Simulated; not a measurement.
Entries from a set of simulations; values are calculated unless marked as measured. Some values are withheld and marked by numbers in brackets.

**The puckered SnTe bilayer (AB) under a gate**

The cell holds 8 atoms: 4 Sn and 4 Te. Cell: a = 4.739 Å, b = 4.512 Å, c = 48.195 Å, α = 90.0°, β = 90.0°, γ = 90.0°. Regions: layer 1: puckered SnTe, 4 atoms (2 Sn and 2 Te); layer 2: puckered SnTe, 4 atoms (2 Sn and 2 Te). Vacuum lies along c.

```xyz
8
Lattice="4.7395 0.0000 0.0000 0.0000 4.5116 0.0000 0.0000 0.0000 48.1954" Properties=species:S:1:pos:R:3
Sn    0.1477    0.0000   19.5654
Te    2.2250    2.2558   19.5000
Te    4.5913    0.0000   22.4771
Sn    2.5150    2.2558   22.4334
Sn    0.1452    2.2558   25.7621
Te    2.2216    0.0000   25.7183
Te    4.5947    2.2558   28.6954
Sn    2.5174    0.0000   28.6300
```

- method: plane-wave DFT, PBE-D3(BJ), built-in PAW (and 1 further level or step)
- program: unnamed code
- settings of one run: cutoff 420 eV, 32×32×1 k-mesh, Fermi-Dirac occupations, smearing width 0.02585 eV, 2 layers, stack puckered SnTe bilayer (AB), gates one, above, added electrons 0, PAW set soft 2, distance from the layer to a gate 5 Å
- cost: 12 runs, 4.7 h in all on 4 threads of Arm Neoverse V1, shared host (the runs of this entry)
- notes: The program’s warnings: dispersion switch in reach and xc potential rough in thin density. Spin-orbit coupling is left out, which matters for the bands of elements this heavy.
- gap with uncharged gates: 0.781 eV
- gate voltage at 10×10¹³ holes per cm²: [1]
- gate voltage at 10×10¹³ electrons per cm²: +6.71 V
- total capacitance near 8×10¹³ holes per cm²: 2.28 µF/cm²

**Question.** What are the withheld values?

[1] gate voltage at 10×10¹³ holes per cm² (puckered SnTe bilayer, AB): -7.45 V. Putting 10×10¹³ holes per cm² on the layer takes -7.45 V on the gate; how far the Fermi level moves against the bands is taken for single layers without spin and with an even electron count alone.

[Logs are printed without paths, hosts, clocks, repeated set-up lines and the standing remarks that a program may print on its own settings, such as how far it seeks lower states.]

[Hosts, paths, dates, database ids (printed as entryN), source tags and the programs' standing remarks are cut or masked in the printed files.]

[Maps of the electrostatic potential energy from the program leave out the sawtooth potential of an applied field or a dipole correction, so their vacuum need not be flat; planar profiles and work functions include it.]
